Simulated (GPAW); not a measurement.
# free-standing square Fe monolayer, spacing 2.822 A: cost and accuracy of the plane-wave cutoff

Two starts of free-standing square Fe monolayer, spacing 2.822 A are run at each rung of the plane-wave cutoff. Which rung is enough?

Calculated with GPAW 26.7.0; PBE; plane waves with GPAW's PAW setups, scalar-relativistic.

## 1. The structure

The cell holds 1 atom: 1 Fe. Its edges and angles: a = 2.822 Å, b = 2.822 Å, c = 14.000 Å, α = 90.0°, β = 90.0°, γ = 90.0°. model lattice. Vacuum lies along c.

As a file:

```cif
data_structure
_symmetry_space_group_name_H-M 'P 1'
_symmetry_Int_Tables_number 1
_cell_length_a 2.8220
_cell_length_b 2.8220
_cell_length_c 14.0000
_cell_angle_alpha 90.000
_cell_angle_beta 90.000
_cell_angle_gamma 90.000
_cell_volume 111.49
loop_
_atom_site_label
_atom_site_type_symbol
_atom_site_fract_x
_atom_site_fract_y
_atom_site_fract_z
_atom_site_occupancy
Fe1 Fe 0.00000 0.00000 0.50000 1
```

## 2. Rung 1 (250 eV), start ferro +

The ladder starts at a low cutoff and climbs, to see from where on the results stand still.

Contents of order1.py:

```python
import json
import numpy as np
from ase import Atoms
from ase.parallel import paropen, parprint
from gpaw import GPAW

atoms = Atoms(['Fe'],
    cell=[[2.822, 0.0, 0.0],
         [0.0, 2.822, 0.0],
         [0.0, 0.0, 14.0]],
    scaled_positions=[[0.0, 0.0, 0.5]],
    pbc=True,
    magmoms=[2.8])
atoms.calc = GPAW(mode={'name': 'pw', 'ecut': 250},
    xc='PBE',
    kpts={'size': (10, 10, 1), 'gamma': True},
    occupations={'name': 'fermi-dirac', 'width': 0.05},
    convergence={'density': 1e-05, 'energy': 1e-05},
    maxiter=200,
    txt='order1.txt')
e = atoms.get_potential_energy(force_consistent=True)
res = {'free_energy': e, 'energy_sigma0': atoms.get_potential_energy(), 'fermi_energy': atoms.calc.get_fermi_level()}
res['moments'] = atoms.get_magnetic_moments().tolist()
res['total'] = atoms.get_magnetic_moment()
parprint('site moments (muB):', np.round(res['moments'], 3))
parprint(f"total moment: {res['total']:.3f} muB")
parprint(f'free energy: {e:.6f} eV')
atoms.calc.write('order1.gpw')
with paropen('results.json', 'w') as f:
    json.dump(res, f)
```

Launch:

```bash
$ OMP_NUM_THREADS=1 python3 order1.py > order1.log
```

What it wrote:

```text
site moments (muB): [3.076]
total moment: 3.284 muB
free energy: -6.110982 eV

--- order1.txt ---
Input parameters:
  mode=PW(ecut=250),
  convergence={'density': 1e-05, 'energy': 1e-05},
  kpts=MonkhorstPack(size=(10, 10, 1), gamma=True),
  maxiter=200,
  occupations=Occupations(name='fermi-dirac', width=0.05),
  xc=XC(name='PBE')

Diagonalizing LCAO Hamiltonian
Converting LCAO to pw mode
   .------.
  /|      |
 * |      |
 | |      |
 | |      |
 | |      |
 | |      |
 | |      |
 | |      |
 | |      |
 Fe|      |
 | |      |
 | |      |
 | |      |
 | |      |
 | |      |
 | |      |
 | .------.
 |/      /
 *------*

Atoms  # Å, Bohr magnetons
|   | symbol |        x |        y |        z |    initial magnetic moments |
|---|--------|----------|----------|----------|-----------------------------|
| 0 |     Fe | 0.000000 | 0.000000 | 7.000000 | ( 0.0000,  0.0000,  2.8000) |

Unit cell  # Å
| periodic |        x |        y |         z |   lengths |    angles |
|----------|----------|----------|-----------|-----------|-----------|
|      yes | 2.822000 | 0.000000 |  0.000000 |  2.822000 | 90.000000 |
|      yes | 0.000000 | 2.822000 |  0.000000 |  2.822000 | 90.000000 |
|      yes | 0.000000 | 0.000000 | 14.000000 | 14.000000 | 90.000000 |

Number of symmetries: 16

BZ-sampling:
  Number of BZ points: 100
  Number of IBZ points: 21

  Monkhorst-Pack size: [10, 10, 1]
  Monkhorst-Pack shift: [0.05, 0.05, 0.0]

Plane wave coefficients: 1017
Cutoff: 250.0 eV

Spin-components: 2 (collinear spins)
Bands:           9
Projectors:      6
Spin-degeneracy: 1
Datatype:        complex128

Parallelization:
  kpt:    1
  domain: 1
  band:   1

Density:
  Valence electrons: 8.0
  Components: 2
  Grid points: [12 12 54]
  Charge: 0.0  # |e|

Potential:
  Grid points: [12 12 54]

[... setups left out ...]
Reference energy: -34619.454600  # eV

eigensolver:
  PPCG
  Converge bands: occupied
  niter=2

density mixing:
  MSR1-Mixer
  Pratt-step length: 0.05
  Maximum mixing coefficient: 0.75
  Old densities: 10
  SVD Regularization: 0.005
  Good broyden scale: 1.0
  Trust region scale: 1.0
  Backstep threshold: 4.0
  History deletion threshold: 6.0
  Fourier metric: weight=20.0, sigma=0.015

occupation numbers:
  Fermi-Dirac:
    width: 0.0500  # eV

poisson solver:
  ecut: 2000.0  # eV

xc functional:
  name: PBE with 2 nearest neighbor stencil

convergence criteria:
- Maximum integral of absolute [dens]ity change: 1e-05 electrons / valence electron
- Maximum [total energy] change in last 3 cyles: 1e-05 eV / valence electron
- Maximum integral of absolute [eigenst]ate change: 4e-08 eV^2 / valence electron
maximum number of iterations: 200

SCF iterations
|iter     |      energy | eigst |  dens |  magmom |
|---------|-------------|-------|-------|---------|
|iter:   1|       0s |   -6.327299 | -0.43 |       |  +2.8049|
|iter:   2|       1s |   -6.169066 | -1.72 | -0.71 |  +2.8145|
|iter:   3|       2s |   -6.027328 | -1.51 | -0.77 |  +3.0144|
|iter:   4|       3s |   -6.075031 | -1.88 | -1.04 |  +3.2004|
|iter:   5|       3s |   -6.097367 | -2.56 | -1.41 |  +3.2916|
|iter:   6|       4s |   -6.099764 | -3.46 | -1.92 |  +3.3015|
|iter:   7|       5s |   -6.099960 | -4.24 | -2.28 |  +3.2955|
|iter:   8|       6s |   -6.099998 | -5.37 | -2.86 |  +3.2891|
|iter:   9|       6s |   -6.100012c| -6.05 | -3.26 |  +3.2860|
|iter:  10|       7s |   -6.100009c| -6.52 | -3.53 |  +3.2839|
|iter:  11|       8s |   -6.100009c| -7.50c| -4.47 |  +3.2838|
|iter:  12|       8s |   -6.100010c| -7.57c| -4.72 |  +3.2837|
|iter:  13|       9s |   -6.100010c| -8.25c| -5.39c|  +3.2837|

Converged in 13 steps
Energy contributions relative to reference atoms: (reference = -34619.454600)

Energy contributions:
  Kinetic:           7.278498
  Coulomb:          -6.202298
  Zero:              0.352518
  External:          0.000000
  Xc:               -7.517755
  Entropy:          -0.021944
  Spinorbit:         0.000000
  ----------------------------
  Free energy:      -6.110982
  Extrapolated:     -6.100010

dipole moment: (-6.821680, -6.821680, -0.000069)  # |e|*Ang

Total magnetic moment: (0.000000, 0.000000, 3.283708)

Local magnetic moments
|        x |        y |        z |
|----------|----------|----------|
| 0.000000 | 0.000000 | 3.075584 |  # Fe   0

Fermi level: -2.350
Eigenvalues  # (at kpt = [0.000, 0.000, 0.000])
| band index |      eig [eV] | occ [0-1] |      eig [eV] | occ [0-1] |
|------------|---------------|-----------|---------------|-----------|
|          0 |        -7.029 |     1.000 |        -6.401 |     1.000 |
|          1 |        -5.442 |     1.000 |        -3.194 |     1.000 |
|          2 |        -5.414 |     1.000 |        -2.148 |     0.017 |
|          3 |        -4.476 |     1.000 |        -1.550 |     0.000 |
|          4 |        -4.476 |     1.000 |        -1.524 |     0.000 |
|          5 |        -4.127 |     1.000 |        -1.524 |     0.000 |
|          6 |        -1.912 |     0.000 |        -0.608 |     0.000 |
|          7 |         1.135 |     0.000 |         1.258 |     0.000 |
|          8 |         2.308 |     0.000 |         2.373 |     0.000 |

No gap
No difference between direct/indirect transitions
```

Wall time 12 s (1 MPI rank of AMD EPYC 7R43, shared host); peak memory 0.14 GiB.

This step gave:

```
magnetization  : 3.284 μB
final state    : ferromagnetic
largest moment : 3.076 μB
```

After 13 cycles the largest moment stands at 3.08 μB.

## 3. Rung 1 (250 eV), start antiferro q=(0,1/2,0) +-

The second start gives the energy difference between the two end states, the quantity that is followed up the ladder. Its q is in fractions of the reciprocal vectors of the first run's cell.

order2.py is the script of step 2 with these lines changed:

```diff
@@ -6,12 +6,13 @@
 
-atoms = Atoms(['Fe'],
+atoms = Atoms(['Fe', 'Fe'],
     cell=[[2.822, 0.0, 0.0],
-         [0.0, 2.822, 0.0],
+         [0.0, 5.644, 0.0],
          [0.0, 0.0, 14.0]],
-    scaled_positions=[[0.0, 0.0, 0.5]],
+    scaled_positions=[[0.0, 0.0, 0.5],
+         [0.0, 0.5, 0.5]],
     pbc=True,
-    magmoms=[2.8])
+    magmoms=[2.8, -2.8])
 atoms.calc = GPAW(mode={'name': 'pw', 'ecut': 250},
     xc='PBE',
-    kpts={'size': (10, 10, 1), 'gamma': True},
+    kpts={'size': (10, 5, 1), 'gamma': True},
     occupations={'name': 'fermi-dirac', 'width': 0.05},
@@ -19,3 +20,3 @@
     maxiter=200,
-    txt='order1.txt')
+    txt='order2.txt')
 e = atoms.get_potential_energy(force_consistent=True)
@@ -27,3 +28,3 @@
 parprint(f'free energy: {e:.6f} eV')
-atoms.calc.write('order1.gpw')
+atoms.calc.write('order2.gpw')
 with paropen('results.json', 'w') as f:
```

Launch:

```bash
$ OMP_NUM_THREADS=1 python3 order2.py > order2.log
```

What it wrote:

```text
site moments (muB): [ 3.025 -3.025]
total moment: 0.000 muB
free energy: -11.935955 eV

--- order2.txt ---
Input parameters:
  mode=PW(ecut=250),
  convergence={'density': 1e-05, 'energy': 1e-05},
  kpts=MonkhorstPack(size=(10, 5, 1), gamma=True),
  maxiter=200,
  occupations=Occupations(name='fermi-dirac', width=0.05),
  xc=XC(name='PBE')

Diagonalizing LCAO Hamiltonian
Converting LCAO to pw mode
    .------.
   /|      |
  / |      |
 *  |      |
 |  |      |
 |  |      |
 |  |      |
 |  |      |
 |  |      |
 |  |      |
 | Fe      |
 Fe |      |
 |  |      |
 |  |      |
 |  |      |
 |  |      |
 |  |      |
 |  .------.
 | /      /
 |/      /
 *------*

Atoms  # Å, Bohr magnetons
|   | symbol |        x |        y |        z |    initial magnetic moments |
|---|--------|----------|----------|----------|-----------------------------|
| 0 |     Fe | 0.000000 | 0.000000 | 7.000000 | ( 0.0000,  0.0000,  2.8000) |
| 1 |     Fe | 0.000000 | 2.822000 | 7.000000 | ( 0.0000,  0.0000, -2.8000) |

Number of symmetries: 8

BZ-sampling:
  Number of BZ points: 50
  Number of IBZ points: 18

  Monkhorst-Pack size: [10, 5, 1]
  Monkhorst-Pack shift: [0.05, 0.0, 0.0]

Plane wave coefficients: 2024
Cutoff: 250.0 eV

Spin-components: 2 (collinear spins)
Bands:           14
Projectors:      12
Spin-degeneracy: 1
Datatype:        complex128

Parallelization:
  kpt:    1
  domain: 1
  band:   1

Density:
  Valence electrons: 16.0
  Components: 2
  Grid points: [12 21 54]
  Charge: 0.0  # |e|

Potential:
  Grid points: [12 21 54]

[... setups left out ...]
Reference energy: -69238.909200  # eV

convergence criteria:
[...]
|iter:  21|      34s |  -11.916541 | -6.61 | -3.82 |  +0.0012|
|iter:  22|      36s |  -11.916535c| -7.31 | -3.95 |  +0.0007|
|iter:  23|      38s |  -11.916548c| -7.17 | -4.12 |  +0.0002|
|iter:  24|      39s |  -11.916555c| -7.98c| -4.62 |  +0.0001|
|iter:  25|      40s |  -11.916555c| -8.43c| -5.03c|  +0.0001|

Converged in 25 steps
Energy contributions relative to reference atoms: (reference = -69238.909200)

Energy contributions:
  Kinetic:          15.984946
  Coulomb:         -13.221696
  Zero:              0.698757
  External:          0.000000
  Xc:              -15.359162
  Entropy:          -0.038801
  Spinorbit:         0.000000
  ----------------------------
  Free energy:     -11.935955
  Extrapolated:    -11.916555

dipole moment: (-13.660494, -13.660534, -0.000138)  # |e|*Ang

Total magnetic moment: (0.000000, 0.000000, 0.000073)

Local magnetic moments
|        x |        y |         z |
|----------|----------|-----------|
| 0.000000 | 0.000000 |  3.025232 |  # Fe   0
| 0.000000 | 0.000000 | -3.025045 |  # Fe   1

Fermi level: -2.230
Eigenvalues  # (at kpt = [0.000, 0.000, 0.000])
| band index |      eig [eV] | occ [0-1] |      eig [eV] | occ [0-1] |
|------------|---------------|-----------|---------------|-----------|
|          0 |        -6.782 |     1.000 |        -6.782 |     1.000 |
|          1 |        -5.521 |     1.000 |        -5.521 |     1.000 |
|          2 |        -5.450 |     1.000 |        -5.449 |     1.000 |
|          3 |        -4.995 |     1.000 |        -4.995 |     1.000 |
|          4 |        -4.533 |     1.000 |        -4.532 |     1.000 |
[...]
|         10 |        -1.752 |     0.000 |        -1.753 |     0.000 |
|         11 |        -1.709 |     0.000 |        -1.710 |     0.000 |
|         12 |        -0.862 |     0.000 |        -0.863 |     0.000 |
|         13 |         0.269 |     0.000 |         0.269 |     0.000 |

No gap
No difference between direct/indirect transitions
```

It took 46 s on 1 MPI rank; peak memory 0.17 GiB.

Numbers from this step:

- magnetization: 0 μB
- final state: antiferromagnetic
- largest moment: 3.025 μB

This start lies +143.0 meV a seeded atom from the first; its largest moment is 3.03 μB.

## 4. Rung 2 (325 eV), start ferro +

order1.py is the script of step 2 with these lines changed:

```diff
@@ -13,3 +13,3 @@
     magmoms=[2.8])
-atoms.calc = GPAW(mode={'name': 'pw', 'ecut': 250},
+atoms.calc = GPAW(mode={'name': 'pw', 'ecut': 325},
     xc='PBE',
```

Launch:

```bash
$ OMP_NUM_THREADS=1 python3 order1.py > order1.log
```

What it wrote:

```text
site moments (muB): [3.077]
total moment: 3.286 muB
free energy: -6.174087 eV

--- order1.txt ---
Input parameters:
  mode=PW(ecut=325),
  convergence={'density': 1e-05, 'energy': 1e-05},
  kpts=MonkhorstPack(size=(10, 10, 1), gamma=True),
  maxiter=200,
  occupations=Occupations(name='fermi-dirac', width=0.05),
  xc=XC(name='PBE')

Diagonalizing LCAO Hamiltonian
Converting LCAO to pw mode
   .------.
  /|      |
[...]
|          3 |        -4.478 |     1.000 |        -1.551 |     0.000 |
|          4 |        -4.478 |     1.000 |        -1.522 |     0.000 |
|          5 |        -4.132 |     1.000 |        -1.522 |     0.000 |
|          6 |        -1.911 |     0.000 |        -0.607 |     0.000 |
|          7 |         1.165 |     0.000 |         1.272 |     0.000 |
|          8 |         2.334 |     0.000 |         2.374 |     0.000 |

No gap
No difference between direct/indirect transitions


[key lines of the parts left out:]
Free energy:      -6.174087
Converged in 13 steps
dipole moment: (-6.819568, -6.819568, -0.000069)  # |e|*Ang
Fermi level: -2.350
```

Wall time 15 s (1 MPI rank); peak memory 0.16 GiB.

Numbers from this step:

```
magnetization  : 3.286 μB
final state    : ferromagnetic
largest moment : 3.077 μB
```

The largest moment is that of rung 1, at 1.2 times its CPU time.

## 5. Rung 2 (325 eV), start antiferro q=(0,1/2,0) +-

order2.py is the script of step 3 with these lines changed:

```diff
@@ -14,3 +14,3 @@
     magmoms=[2.8, -2.8])
-atoms.calc = GPAW(mode={'name': 'pw', 'ecut': 250},
+atoms.calc = GPAW(mode={'name': 'pw', 'ecut': 325},
     xc='PBE',
```

Launch:

```bash
$ OMP_NUM_THREADS=1 python3 order2.py > order2.log
```

What it wrote:

```text
site moments (muB): [ 3.025 -3.025]
total moment: 0.000 muB
free energy: -12.063082 eV

--- order2.txt ---
Input parameters:
  mode=PW(ecut=325),
  convergence={'density': 1e-05, 'energy': 1e-05},
  kpts=MonkhorstPack(size=(10, 5, 1), gamma=True),
  maxiter=200,
  occupations=Occupations(name='fermi-dirac', width=0.05),
  xc=XC(name='PBE')

Diagonalizing LCAO Hamiltonian
Converting LCAO to pw mode
    .------.
[...]
|          3 |        -4.995 |     1.000 |        -4.995 |     1.000 |
|          4 |        -4.532 |     1.000 |        -4.532 |     1.000 |
[...]
|         10 |        -1.751 |     0.000 |        -1.751 |     0.000 |
|         11 |        -1.713 |     0.000 |        -1.713 |     0.000 |
|         12 |        -0.858 |     0.000 |        -0.858 |     0.000 |
|         13 |         0.269 |     0.000 |         0.269 |     0.000 |

No gap
No difference between direct/indirect transitions


[key lines of the parts left out:]
Free energy:     -12.063082
Converged in 21 steps
dipole moment: (-13.656073, -13.656101, -0.000138)  # |e|*Ang
Fermi level: -2.229
```

It took 45 s on 1 MPI rank; peak memory 0.2 GiB.

This step gave:

| Item | Value |
| --- | --- |
| magnetization | 0 μB |
| final state | antiferromagnetic |
| largest moment | 3.025 μB |

This start lies +142.5 meV a seeded atom from the first, a change of -0.5 meV since rung 1; its largest moment is 3.03 μB.

## 6. Rung 3 (400 eV), start ferro +

order1.py is the script of step 4 with these lines changed:

```diff
@@ -13,3 +13,3 @@
     magmoms=[2.8])
-atoms.calc = GPAW(mode={'name': 'pw', 'ecut': 325},
+atoms.calc = GPAW(mode={'name': 'pw', 'ecut': 400},
     xc='PBE',
```

Launch:

```bash
$ OMP_NUM_THREADS=1 python3 order1.py > order1.log
```

What it wrote:

```text
site moments (muB): [3.078]
total moment: 3.276 muB
free energy: -6.311352 eV

--- order1.txt ---
Input parameters:
  mode=PW(ecut=400),
  convergence={'density': 1e-05, 'energy': 1e-05},
  kpts=MonkhorstPack(size=(10, 10, 1), gamma=True),
  maxiter=200,
  occupations=Occupations(name='fermi-dirac', width=0.05),
  xc=XC(name='PBE')

Diagonalizing LCAO Hamiltonian
Converting LCAO to pw mode
   .------.
  /|      |
[...]
|          3 |        -4.479 |     1.000 |        -1.552 |     0.000 |
|          4 |        -4.479 |     1.000 |        -1.526 |     0.000 |
|          5 |        -4.142 |     1.000 |        -1.526 |     0.000 |
|          6 |        -1.905 |     0.000 |        -0.615 |     0.000 |
|          7 |         1.186 |     0.000 |         1.291 |     0.000 |
|          8 |         2.342 |     0.000 |         2.371 |     0.000 |

No gap
No difference between direct/indirect transitions


[key lines of the parts left out:]
Free energy:      -6.311352
Converged in 13 steps
dipole moment: (-6.815071, -6.815071, -0.000069)  # |e|*Ang
Fermi level: -2.349
```

Wall time 16 s (1 MPI rank); peak memory 0.16 GiB.

Numbers from this step:

| Quantity | Value |
| --- | --- |
| magnetization | 3.276 μB |
| final state | ferromagnetic |
| largest moment | 3.078 μB |

The largest moment is that of rung 2, at 1.1 times its CPU time.

## 7. Rung 3 (400 eV), start antiferro q=(0,1/2,0) +-

order2.py is the script of step 5 with these lines changed:

```diff
@@ -14,3 +14,3 @@
     magmoms=[2.8, -2.8])
-atoms.calc = GPAW(mode={'name': 'pw', 'ecut': 325},
+atoms.calc = GPAW(mode={'name': 'pw', 'ecut': 400},
     xc='PBE',
```

Launch:

```bash
$ OMP_NUM_THREADS=1 python3 order2.py > order2.log
```

What it wrote:

```text
site moments (muB): [ 3.03 -3.03]
total moment: 0.000 muB
free energy: -12.336757 eV

--- order2.txt ---
Input parameters:
  mode=PW(ecut=400),
  convergence={'density': 1e-05, 'energy': 1e-05},
  kpts=MonkhorstPack(size=(10, 5, 1), gamma=True),
  maxiter=200,
  occupations=Occupations(name='fermi-dirac', width=0.05),
  xc=XC(name='PBE')

Diagonalizing LCAO Hamiltonian
Converting LCAO to pw mode
    .------.
[...]
|          3 |        -4.990 |     1.000 |        -4.991 |     1.000 |
|          4 |        -4.537 |     1.000 |        -4.537 |     1.000 |
[...]
|         10 |        -1.748 |     0.000 |        -1.748 |     0.000 |
|         11 |        -1.704 |     0.000 |        -1.704 |     0.000 |
|         12 |        -0.861 |     0.000 |        -0.861 |     0.000 |
|         13 |         0.277 |     0.000 |         0.277 |     0.000 |

No gap
No difference between direct/indirect transitions


[key lines of the parts left out:]
Free energy:     -12.336757
Converged in 23 steps
dipole moment: (-13.647761, -13.647791, -0.000138)  # |e|*Ang
Fermi level: -2.227
```

Run time: 68 s. Hardware: 1 MPI rank; peak memory 0.23 GiB.

Numbers from this step:

* magnetization: 0 μB
* final state: antiferromagnetic
* largest moment: 3.030 μB

This start lies +143.0 meV a seeded atom from the first, a change of +0.4 meV since rung 2; its largest moment is 3.03 μB.

## 8. Rung 4 (500 eV), start ferro +

order1.py is the script of step 6 with these lines changed:

```diff
@@ -13,3 +13,3 @@
     magmoms=[2.8])
-atoms.calc = GPAW(mode={'name': 'pw', 'ecut': 400},
+atoms.calc = GPAW(mode={'name': 'pw', 'ecut': 500},
     xc='PBE',
```

Launch:

```bash
$ OMP_NUM_THREADS=1 python3 order1.py > order1.log
```

What it wrote:

```text
site moments (muB): [3.079]
total moment: 3.272 muB
free energy: -6.415450 eV

--- order1.txt ---
Input parameters:
  mode=PW(ecut=500),
  convergence={'density': 1e-05, 'energy': 1e-05},
  kpts=MonkhorstPack(size=(10, 10, 1), gamma=True),
  maxiter=200,
  occupations=Occupations(name='fermi-dirac', width=0.05),
  xc=XC(name='PBE')

Diagonalizing LCAO Hamiltonian
Converting LCAO to pw mode
   .------.
  /|      |
[...]
|          3 |        -4.480 |     1.000 |        -1.553 |     0.000 |
|          4 |        -4.480 |     1.000 |        -1.525 |     0.000 |
|          5 |        -4.142 |     1.000 |        -1.525 |     0.000 |
|          6 |        -1.901 |     0.000 |        -0.610 |     0.000 |
|          7 |         1.186 |     0.000 |         1.288 |     0.000 |
|          8 |         2.344 |     0.000 |         2.372 |     0.000 |

No gap
No difference between direct/indirect transitions


[key lines of the parts left out:]
Free energy:      -6.415450
Converged in 13 steps
dipole moment: (-6.808633, -6.808633, -0.000069)  # |e|*Ang
Fermi level: -2.348
```

Elapsed: 21 s, on 1 MPI rank; peak memory 0.19 GiB.

Numbers from this step:

- magnetization: 3.272 μB
- final state: ferromagnetic
- largest moment: 3.079 μB

The largest moment is that of rung 3, at 1.3 times its CPU time.

[end of part 1 of 2]

[Logs and program files are shortened in this print: banners, set-up blocks, solver, clock and traceback lines can be left out without a mark of their own.]

[Logs are printed without paths, hosts, clocks, repeated set-up lines and the standing remarks that a program may print on its own settings, such as how far it seeks lower states.]

[Hosts, paths, dates, database ids (printed as entryN), source tags and the programs' standing remarks are cut or masked in the printed files.]

[Where a cell is said to come from a database of computed structures, the database is the Materials Project.]
